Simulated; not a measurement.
Entries from a set of simulations; values are calculated unless marked as measured.

```json
{"subject": "Hf(0001) / 4.25 Å vacuum / Hf(0001): current against voltage", "lattice_ang": [[3.1967, 0.0, 0.0], [-1.5984, 2.7684, 0.0], [0.0, 0.0, 63.7702]], "atoms": [["Hf", 0.3333, 0.6667, 0.1098], ["Hf", 0.6667, 0.3333, 0.1494], ["Hf", 0.3333, 0.6667, 0.1891], ["Hf", 0.6667, 0.3333, 0.2287], ["Hf", 0.3333, 0.6667, 0.2684], ["Hf", 0.6667, 0.3333, 0.3081], ["Hf", 0.3333, 0.6667, 0.3477], ["Hf", 0.6667, 0.3333, 0.3874], ["Hf", 0.3333, 0.6667, 0.427], ["Hf", 0.6667, 0.3333, 0.4667], ["Hf", 0.6667, 0.3333, 0.5333], ["Hf", 0.3333, 0.6667, 0.573], ["Hf", 0.6667, 0.3333, 0.6126], ["Hf", 0.3333, 0.6667, 0.6523], ["Hf", 0.6667, 0.3333, 0.6919], ["Hf", 0.3333, 0.6667, 0.7316], ["Hf", 0.6667, 0.3333, 0.7713], ["Hf", 0.3333, 0.6667, 0.8109], ["Hf", 0.6667, 0.3333, 0.8506], ["Hf", 0.3333, 0.6667, 0.8902]], "method": "plane-wave DFT, PBE, PAW files; density and current solved under bias between two reservoirs (Landauer), atoms on ideal sites; PAW set soft_1 (and 2 further levels or steps)", "program": "unnamed code", "settings_of_one_run": "cutoff 420 eV, 7×7×1 k-mesh, Fermi-Dirac occupations, smearing width 0.1 eV, left face Hf(0001), right face Hf(0001), gap 4.25 A, plane to plane, PAW set soft 1", "cost": "2 runs, 71 min in all on 4 threads of Arm Neoverse V1, shared host (the runs of this entry)", "notes": "The program’s warnings: xc potential rough in thin density. Spin-orbit coupling is left out, which matters for Hf.", "results": {"conductance_at_0_v": "1.4e14 S/m²", "current_density_at_0p3_v": "2.89e13 A/m²", "current_density_at_0p6_v": "2.89e13 A/m²", "current_density_at_1_v": "6.52e13 A/m²", "current_density_at_1p5_v": "1.52e14 A/m²", "current_density_at_2_v": "2.24e14 A/m²", "voltage_drop_at_2_v": "1.57 V"}}
```

[Logs are printed without paths, hosts, clocks, repeated set-up lines and the standing remarks that a program may print on its own settings, such as how far it seeks lower states.]

[Hosts, paths, dates, database ids (printed as entryN), source tags and the programs' standing remarks are cut or masked in the printed files.]
